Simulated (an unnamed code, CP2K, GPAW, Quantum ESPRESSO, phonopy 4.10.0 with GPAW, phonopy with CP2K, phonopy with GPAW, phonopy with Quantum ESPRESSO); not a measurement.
# SiPbS3 (Pm-3m): modes at Γ in several programs, part 3 of 3

Aim: the zone-centre modes of SiPbS3 (Pm-3m) from the forces on displaced atoms, in more than one program.

Quantum ESPRESSO 7.5; DFT LDA, scalar-relativistic, plane waves, JTH PAW pseudopotentials (first level; the others are named where they enter).

So far, highest optical zone-centre mode (no LO-TO term) (cm⁻¹): step 5 (from forces to phonons, Quantum ESPRESSO LDA (own cell)) 329; step 8 (from forces to phonons, GPAW LDA (own cell)) 332; step 12 (from forces to phonons, CP2K LDA DZVP-MOLOPT-SR-GTH (own cell)) 323.

The structure was built from a prototype and need not be the compound's stable phase.

**14. Forces on displaced atoms, GPAW LDA szp(dzp)**

Atomic orbitals (szp(dzp)) on a grid make a smaller and less complete basis than plane waves.

This step: DFT LDA, scalar-relativistic, numerical atomic orbitals (szp(dzp)), GPAW PAW setups (GPAW 26.7.0).

forces.py reads:

```python
import os
import numpy as np
from ase.io import read, write
from gpaw import GPAW, FermiDirac
from glob import glob
from ase.parallel import parprint, world

def calculator(label):
    return GPAW(mode='lcao', basis='szp(dzp)', h=0.14, xc='LDA', kpts={'size': (8, 8, 8), 'gamma': True},
                occupations=FermiDirac(0.1), convergence={'density': 1e-7}, maxiter=200, txt=label + '.txt')

forces = []
for name in sorted(glob('POSCAR-*')):
    atoms = read(name, format='vasp')
    atoms.calc = calculator(name.replace('POSCAR', 'disp'))
    forces.append(atoms.get_forces())
    parprint(name, 'energy', round(atoms.get_potential_energy(), 6), 'eV  largest force', round(float(abs(forces[-1]).max()), 5), 'eV/A', flush=True)
if world.rank == 0:
    np.save('forces.npy', np.array(forces))
```

POSCAR reads:

```
Pb Si S 
 1.0000000000000000
     4.5435250000000016    0.0000000000000000    0.0000000000000000
     0.0000000000000000    4.5435250000000016    0.0000000000000000
     0.0000000000000000    0.0000000000000000    4.5435250000000016
 Pb  Si  S  
   1   1   3
Direct
  0.0000000000000000  0.0000000000000000  0.0000000000000000
  0.5000000000000000  0.5000000000000000  0.5000000000000000
  0.5000000000000000  0.5000000000000000  0.0000000000000000
  0.5000000000000000  0.0000000000000000  0.5000000000000000
  0.0000000000000000  0.5000000000000000  0.5000000000000000
```

displace.py reads:

```python
import phonopy
from phonopy.interface.calculator import read_crystal_structure, write_supercells_with_displacements

cell, info = read_crystal_structure('POSCAR', interface_mode='vasp')
ph = phonopy.Phonopy(cell, supercell_matrix=[1, 1, 1], primitive_matrix='P')
ph.generate_displacements(distance=0.02)
write_supercells_with_displacements('vasp', ph.supercell, ph.supercells_with_displacements)
ph.save('phonopy_disp.yaml')
print(len(ph.supercells_with_displacements), 'displaced supercells of', len(ph.supercell), 'atoms')
```

Started as:

```sh
python displace.py
mpirun -n 4 gpaw python forces.py
```

Log:

```text
POSCAR-001 energy -23.340863 eV  largest force 0.02401 eV/A
POSCAR-002 energy -23.34001 eV  largest force 0.15664 eV/A
POSCAR-003 energy -23.339462 eV  largest force 0.18873 eV/A
```

Hardware: 4 MPI ranks of Intel Xeon at 2.50GHz (Skylake/Cascade Lake), shared host.

Numbers from this step:

```
net force left over, by displaced cell : 0.00919, 0.00406, 0.00882 eV/Å
```

The largest force components lie between 0.024 and 0.19 eV/Å. The forces don't sum to zero: up to 0.0092 eV/Å is left over, a ripple of the grid that the frequencies inherit.

**15. Force constants by phonopy, GPAW LDA szp(dzp)**

phonons.py reads:

```python
import numpy as np
import phonopy

ph = phonopy.load('phonopy_disp.yaml', produce_fc=False, is_nac=False)
f = np.load('forces.npy')
ph.forces = f - f.mean(axis=1, keepdims=True)
ph.produce_force_constants()
ph.symmetrize_force_constants()
ph.run_qpoints([[0, 0, 0]])
print('THz', np.round(ph.qpoints.frequencies[0], 3))
ph.set_irreps([0, 0, 0], degeneracy_tolerance=0.05)
ph.show_irreps()
```

Started as:

```sh
python phonons.py
```

Log:

```text
THz [-4.717 -4.717 -4.717 -2.698 -2.698 -2.698 -0.     0.     0.     1.044
  1.044  1.044 12.133 12.133 12.133]

-------------------------------
  Irreducible representations
-------------------------------
q-point: [0. 0. 0.]
Point group: m-3m
Point group at q-point: m-3m

Original rotation matrices:

     1         2         3         4         5         6
 --------  --------  --------  --------  --------  --------
  1  0  0  -1  0  0   0 -1  0   0  1  0  -1  0  0   1  0  0
  0  1  0   0 -1  0   1  0  0  -1  0  0   0 -1  0   0  1  0
  0  0  1   0  0 -1   0  0  1   0  0 -1   0  0  1   0  0 -1

     7         8         9        10        11        12
 --------  --------  --------  --------  --------  --------
[...]
13        14        15        16        17        18
 --------  --------  --------  --------  --------  --------
[...]
37        38        39        40        41        42
[...]
43        44        45        46        47        48
[...]
Transformation matrix:

 1.000  0.000  0.000
 0.000  1.000  0.000
[...]
C2        sgd       C3        S6        C4        S4
[...]
C3        S6        C2        sgd       C3        S6
[...]
C4        S4        C3        S6        C4        S4
[...]
C3        S6        C2        sgd       C3        S6
 --------  --------  --------  --------  --------  --------
[...]
C2        sgd       C3        S6        C4        S4
 --------  --------  --------  --------  --------  --------
[...]
0  0 -1   0  0  1   0  0 -1   0  0  1   0  0 -1   0  0  1
  0 -1  0   0  1  0  -1  0  0   1  0  0   0  1  0   0 -1  0

Character table:

  1 (  -4.717): T1u
    ( 3,   0.0) ( 3, 180.0) ( 1,   0.0) ( 1, 180.0) ( 1, 180.0) ( 1,   0.0)
    ( 1,   0.0) ( 1, 180.0) ( 1, 180.0) ( 1,   0.0) ( 1, 180.0) ( 1,   0.0)
    ( 1, 180.0) ( 1,   0.0) ( 1, 180.0) ( 1,   0.0) ( 0,   0.0) ( 0,   0.0)
[...]
4 (  -2.698): T2u
[...]
7 (  -0.000): T1u
[...]
10 (   1.044): T1u
[...]
13 (  12.133): T1u
[...]
( 0,   0.0) ( 0,   0.0) ( 1, 180.0) ( 1,   0.0) ( 0,   0.0) ( 0,   0.0)
    ( 1, 180.0) ( 1,   0.0) ( 0,   0.0) ( 0,   0.0) ( 1,   0.0) ( 1, 180.0)
```

Worked out from the results:

| Item | Value |
| --- | --- |
| highest optical zone-centre mode (no LO-TO term) | 404.7 cm⁻¹ |
| lowest optical zone-centre mode | -157.3 cm⁻¹ |

No LO-TO term; unit eigenvectors of the mass-weighted matrix. The modes at Γ (shares of kinetic energy by element, %) (negative means imaginary):

| mode | frequency (cm⁻¹) | symmetry | Pb % | Si % | S % |
| --- | --- | --- | --- | --- | --- |
| 1 | -157.3 | T1u | 6 | 25 | 69 |
| 2 | -157.3 | T1u | 6 | 25 | 69 |
| 3 | -157.3 | T1u | 6 | 25 | 69 |
| 4 | -90.0 | T2u | 0 | 0 | 100 |
| 5 | -90.0 | T2u | 0 | 0 | 100 |
| 6 | -90.0 | T2u | 0 | 0 | 100 |
| 7 | 0.0 | T1u | 63 | 8 | 29 |
| 8 | 0.0 | T1u | 63 | 8 | 29 |
| 9 | 0.0 | T1u | 63 | 8 | 29 |
| 10 | 34.8 | T1u | 32 | 39 | 29 |
| 11 | 34.8 | T1u | 32 | 39 | 29 |
| 12 | 34.8 | T1u | 32 | 39 | 29 |
| 13 | 404.7 | T1u | 0 | 27 | 73 |
| 14 | 404.7 | T1u | 0 | 27 | 73 |
| 15 | 404.7 | T1u | 0 | 27 | 73 |

The highest optical mode goes from 329 cm⁻¹ in the first level to 405 cm⁻¹ in the same cell.

**16. Side by side: Quantum ESPRESSO LDA JTH PAW 40 (own cell) and GPAW LDA szp(dzp)**

Numbers from this step:

```yaml
root_mean_square_difference: 49.42 cm⁻¹
largest_difference: 76.18 cm⁻¹
```

Optical modes, paired by symmetry label. Frequencies side by side, by row:

| q (reciprocal lattice) | mode | Quantum ESPRESSO LDA JTH PAW 40 (own cell) (cm⁻¹) | GPAW LDA szp(dzp) (cm⁻¹) |
| --- | --- | --- | --- |
| 0 0 0 | 1 | -145.7 | -157.3 |
| 0 0 0 | 2 | -145.7 | -157.3 |
| 0 0 0 | 3 | -145.7 | -157.3 |
| 0 0 0 | 4 | -91.65 | -89.98 |
| 0 0 0 | 5 | -91.65 | -89.98 |
| 0 0 0 | 6 | -91.65 | -89.98 |
| 0 0 0 | 7 | -27.05 | 34.83 |
| 0 0 0 | 8 | -27.05 | 34.83 |
| 0 0 0 | 9 | -27.05 | 34.83 |
| 0 0 0 | 13 | 328.5 | 404.7 |
| 0 0 0 | 14 | 328.5 | 404.7 |
| 0 0 0 | 15 | 328.5 | 404.7 |

The largest difference on the solved modes is 76.2 cm⁻¹, 23 % of the first level's highest frequency, on a mode that goes from 329 to 405 cm⁻¹.

**17. All levels side by side**

Results are set side by side.

Optical modes at the zone centre, no LO-TO term. Levels:

| level | volume (Å³/atom) | highest (cm⁻¹) | median (cm⁻¹) | lowest optical (cm⁻¹) | imaginary modes |
| --- | --- | --- | --- | --- | --- |
| Quantum ESPRESSO LDA JTH PAW 40 (own cell) | 18.76 | 328.5 | -59.4 | -145.7 | 9 |
| GPAW LDA 500 (own cell) | 18.82 | 331.9 | -61.9 | -148.2 | 9 |
| CP2K LDA DZVP-MOLOPT-SR-GTH 800 (own cell) | 18.82 | 322.6 | -58.8 | -153.3 | 9 |
| GPAW LDA szp(dzp) | 18.76 | 404.7 | -27.6 | -157.3 | 6 |

The highest mode spans 322.6 to 404.7 cm⁻¹ over the rows.

**18. Results**

| Item | Value |
| --- | --- |
| space group after relaxation | Pm-3m |
| highest and lowest optical mode, Quantum ESPRESSO LDA JTH PAW 40 (own cell) | 328 and -146 cm⁻¹ |
| highest and lowest optical mode, GPAW LDA 500 (own cell) | 332 and -148 cm⁻¹ |
| highest and lowest optical mode, CP2K LDA DZVP-MOLOPT-SR-GTH 800 (own cell) | 323 and -153 cm⁻¹ |
| highest and lowest optical mode, GPAW LDA szp(dzp) | 405 and -157 cm⁻¹ |
| highest optical zone-centre mode (no LO-TO term) (first level) | 328.5 cm⁻¹ |

With Quantum ESPRESSO LDA the optical modes of SiPbS3 at the zone centre run from 146i to 329 cm⁻¹, so the structure is a saddle point at this level. In the first level's cell, GPAW LDA szp(dzp) misses Quantum ESPRESSO LDA JTH PAW 40 by 15 % of its highest frequency (root mean square). Each in its own relaxed cell, GPAW LDA 500 misses Quantum ESPRESSO LDA JTH PAW 40 by 0.86 %, and CP2K LDA DZVP-MOLOPT-SR-GTH 800, the farthest, misses it by 1.5 % of its highest frequency (root mean square). Of the further levels GPAW LDA 500 (own cell) and CP2K LDA DZVP-MOLOPT-SR-GTH 800 (own cell) stand closest, 1.7 % apart by the same measure. Imaginary modes count as negative numbers here; near zero a small change of the force constants moves a frequency far, so these shares overstate differences in soft modes and another measure could rank the levels otherwise. The forces of GPAW LDA szp(dzp) don't sum to zero, a ripple of the grid, which takes part in the differences above. Every level has imaginary modes at the zone centre, so this structure is a saddle point. These are harmonic frequencies at zero temperature: anharmonic shifts and linewidths and thermal expansion are left out. Spin-orbit coupling is left out, which can matter for the heavy elements here. The functional closes or nearly closes the gap here, so the crystal was run with smearing as for a metal, whatever it is in nature. The unnamed code's run uses PAW files made for PBE under another functional. The structure is a hypothetical one, built on a prototype. The electrons are smeared by 0.0999611 and 0.1 eV in the forces, which acts like an electron temperature; in a metal or semimetal, modes can move by several per cent with it and with the k mesh.

[Host names and launcher messages were left out of these logs when they were recorded.]

[Logs are printed without paths, hosts, clocks, repeated set-up lines and the standing remarks that a program may print on its own settings, such as how far it seeks lower states.]

[Hosts, paths, dates, database ids (printed as entryN), source tags and the programs' standing remarks are cut or masked in the printed files.]
